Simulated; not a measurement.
# Relaxation energies, trap level and residence time of a hole in a model of amorphous 29Ga₂O₃–71GeO₂

## Problem

Light or ionising radiation can leave holes in a gallium germanate glass. A hole caught by the network changes the optical absorption and stores charge; how long it does so depends on how strongly the atoms relax around it.

Consider one periodic model of the glass, Ga₁₄Ge₁₇O₅₅. R₀ denotes the relaxed structure of the neutral cell, and R_q that of the cell with one electron removed. All energies and eigenvalues below are computed in density-functional theory with the PBE functional, at the zone centre. The temperature is chosen and the attempt frequency assumed.

| quantity | symbol | value | unit | origin |
| --- | --- | --- | --- | --- |
| energy of the neutral cell on its own structure R₀, less −157182 eV | E_0(R_0) | 0.23621 | eV | computed [1] |
| energy of the charged cell on R₀ (first step of its relaxation), same zero | E_q(R_0) | −5.95453 | eV | computed [1] |
| energy of the charged cell on its relaxed structure R_q | E_q(R_q) | −6.11470 | eV | computed [1] |
| energy of the neutral cell on R_q | E_0(R_q) | 0.54408 | eV | computed [1] |
| highest filled level of the neutral cell on R₀, on the runs' scale (zero at the mean electrostatic potential) | ε_0(R_0) | 6.3525 | eV | computed [1] |
| highest filled level of the neutral cell on R_q | ε_0(R_q) | 7.1304 | eV | computed [1] |
| the same level in the charged cell on R_q (now empty in one spin) | ε_q(R_q) | 6.3395 | eV | computed [1] |
| distance from the highest filled to the lowest empty level of the neutral cell on R₀, zone centre (either may be an isolated state) | E_g | 1.49 | eV | computed [1] |
| temperature | T | 358 | K | chosen condition |
| attempt frequency | ν | 1.00×10¹³ | 1/s | assumed, of the order of a lattice vibration |
| unscreened image energy of a unit point charge in this cell, αe²/(8πε₀V^(1/3)) | u | 2.02 | eV | from the cell, by an Ewald sum |

[1] Computed: unnamed code, Kohn-Sham DFT, PBE, PAW, plane waves; PAW set soft_1.

Constants: k_B = 8.6173×10⁻⁵ eV/K.

1. Find the relaxation energy of the charged cell and the strain energy left in the neutral cell on R_q. What would equal parabolas require?
2. How far does the vertical level move between the two structures, and how far does the neutral cell's eigenvalue move?
3. Estimate the vertical level on R_q from two eigenvalues, and test the estimate against total energies.
4. Estimate how long the hole stays at 358 K. How far can this time be trusted?

## Where the hole sits

Atoms with the largest spin moments in the charged, relaxed cell (moments in spheres about the atoms) (computed: unnamed code, Kohn-Sham DFT, PBE, PAW, plane waves; PAW set soft_1):

| atom | moment (μB) | share of the summed magnitudes |
| --- | --- | --- |
| O | 0.29 | 0.33 |
| O | 0.17 | 0.19 |
| O | 0.12 | 0.14 |

Three oxygen atoms carry about two thirds of the summed spin moments, and none of them carries half. The trapped state is centred on oxygen but shared among several atoms.

## Two relaxation energies from four total energies

Each charge state has its own energy surface. Going from one structure to the other on each surface gives

λ_q = E_q(R₀) − E_q(R_q)

λ_q = −5.95453 eV + 6.11470 eV = 0.160 eV

λ₀ = E₀(R_q) − E₀(R₀)

λ₀ = 0.54408 eV − 0.23621 eV = 0.308 eV

In the harmonic approximation with a common stiffness K and a displacement d between the minima, both energies equal ½Kd². The computed surfaces do not meet this condition.

## The move of the vertical level

At fixed atoms the vertical level is minus the energy needed to remove an electron:

V(R) = E(N) − E(N−1) = E₀(R) − E_q(R)

V(R₀) = 0.23621 eV + 5.95453 eV = 6.1907 eV

V(R_q) = 0.54408 eV + 6.11470 eV = 6.6588 eV

Subtracting the two definitions gives an identity, with no assumption about the shape of the surfaces:

V(R_q) − V(R₀) = λ_q + λ₀ = 0.160 eV + 0.308 eV = 0.468 eV

The level rises from the filled states towards the empty ones, by roughly a third of the computed gap of 1.49 eV. Either edge of that gap may itself be an isolated state.

The neutral cell's highest filled eigenvalue moves further:

Δε = ε₀(R_q) − ε₀(R₀) = 7.1304 eV − 6.3525 eV = 0.778 eV

Already on R₀ this eigenvalue lies above the vertical level:

δ(R₀) = ε₀(R₀) − V(R₀) = 6.3525 eV − 6.1907 eV = 0.16 eV

## The vertical level from two eigenvalues

Let f be the occupation of the level in the spin channel that loses the electron. Janak's theorem, ∂E/∂f = ε(f), gives at fixed atoms

V = ∫₀¹ ε(f) df

If ε is linear in f, the integral is the mean of its end values. The neutral cell supplies the filled end and the charged cell the empty end:

V_SJ = ½[ε₀(R_q) + ε_q(R_q)]

V_SJ = ½(7.1304 eV + 6.3395 eV) = 6.735 eV

The difference between the ends is the mean curvature of the energy with respect to occupation:

U = ε₀(R_q) − ε_q(R_q) = 7.1304 eV − 6.3395 eV = 0.791 eV

Its positive sign shows that the self-interaction of the localised state outweighs the interaction of the charge with its images and the neutralising background, which contributes with the opposite sign.

## Thermal release

Suppose that release returns the hole to the frontier level of the unrelaxed network, and that the barrier is no higher than the energy this costs. The barrier is then λ_q, and

τ = ν⁻¹ exp(λ_q/k_BT)

τ = (1.00×10¹³ s⁻¹)⁻¹ × exp[0.160 eV / (8.6173×10⁻⁵ eV/K × 358 K)] = 1.8×10⁻¹¹ s

The exponent is only about 5. A change of 0.07 eV in the barrier changes the time by a factor of about ten.

| step | symbol | value | unit |
| --- | --- | --- | --- |
| relaxation energy of the charged cell | λ_q | 0.160 | eV |
| strain energy of the neutral network on R_q | λ_0 | 0.308 | eV |
| vertical level on R₀ from total energies | V(R_0) | 6.1907 | eV |
| vertical level on R_q from total energies | V(R_q) | 6.6588 | eV |
| move of the neutral cell's eigenvalue into the gap | Δε | 0.778 | eV |
| sum of the relaxation energies | λ_q+λ_0 | 0.468 | eV |
| Slater–Janak estimate of the vertical level on R_q | V_SJ | 6.7349 | eV |
| curvature, the eigenvalue when filled less when empty | U | 0.791 | eV |
| eigenvalue on R₀ against the vertical level there | δ(R_0) | 0.16 | eV |
| residence time | τ | 1.8×10⁻¹¹ | s |

## Weighing the comparison

| quantity | model | reference value | unit | model less reference |
| --- | --- | --- | --- | --- |
| vertical level on R_q: midpoint of two eigenvalues against the difference of total energies | 6.7349 | 6.6588 (a) | eV | +0.076 |
| the neutral cell's eigenvalue alone against the same difference | 7.1304 | 6.6588 (a) | eV | +0.47 |
| relaxation energy of the charged cell against the strain energy of the neutral one (equal for equal parabolas) | 0.160 | 0.308 (a) | eV | −0.148 (−48 %) |

(a) Full calculation, as in [1].

The references are total-energy differences from the same PBE calculations, not measurements. The eigenvalue test therefore checks linearity in the occupation, not the functional. The image interaction enters both sides alike.

The midpoint gives the vertical level to within 0.08 eV, while the neutral eigenvalue alone is 0.47 eV too high. Most of that larger error is the expected U/2, about 0.4 eV. The remaining positive miss shows that ε(f) lies, on average, below the straight line between its ends.

The relaxation energies differ by 0.148 eV. Either the two surfaces have different stiffness, or the hole on R₀ occupies a more extended state, lower in energy than the trapped state would be there. The full calculation shows that the state does change: on R₀ the hole is spread over more oxygen atoms, and its largest spin moment is less than half that on R_q. The eigenvalues agree: the excess over the vertical level grows from 0.16 eV on R₀ to 0.47 eV on R_q, as expected when a state becomes more localised. A difference in stiffness may contribute as well.

The finite cell matters more for the relaxation energies themselves. With ε∞ and ε_s the electronic and static dielectric constants, λ₀ lacks the term u(1/ε∞ − 1/ε_s), because the neutral cell on R_q keeps the ionic polarisation made by the hole. If the hole is already localised on R₀, λ_q lacks the same term. If it is spread over the cell there, λ_q is instead too large by about u/ε_s. The inequality between the two energies thus survives in the first case and widens in the second.

The dielectric constants of this model were not computed. Rough values of 3 and 8, plausible for an oxide glass, make the missing term about 0.4 eV and u/ε_s about 0.3 eV. The first correction would lengthen the residence time by some five or six powers of ten; the second would remove the computed binding altogether. The computed spin moments on R₀ are spread over many oxygen atoms but unevenly, so the unrelaxed hole is partly localised and lies between these limits.

PBE also spreads excess carriers too widely and so understates both relaxation energies. An additional barrier, or a mobility edge beyond the frontier level of this small cell, would lengthen the stay further. The result of roughly 20 ps is therefore what the uncorrected model gives, neither a dependable lifetime nor a strict lower bound. Another sample of the glass would also contain different traps.

Wall times in the study that this comes from, which may hold more runs than are used here (Ga14Ge17O55, 86 atoms, k-mesh 1×1×1, cutoff 420 eV), all on 4 threads of Intel Xeon Platinum 8488C (Sapphire Rapids), shared host:

| run | level | charge | runs | wall time |
| --- | --- | --- | --- | --- |
| relaxation of atoms | PBE | 0 | 1 | 2.7 min |
| SCF and DOS | PBE | 0 | 2 | 17 to 18 s each |
| relaxation of atoms | PBE, spin-polarised | -1 | 1 | 63 s |
| SCF and DOS | PBE, spin-polarised | +1 | 2 | 37 to 55 s each |
| relaxation of atoms | PBE, spin-polarised | +1 | 1 | 2.6 min |
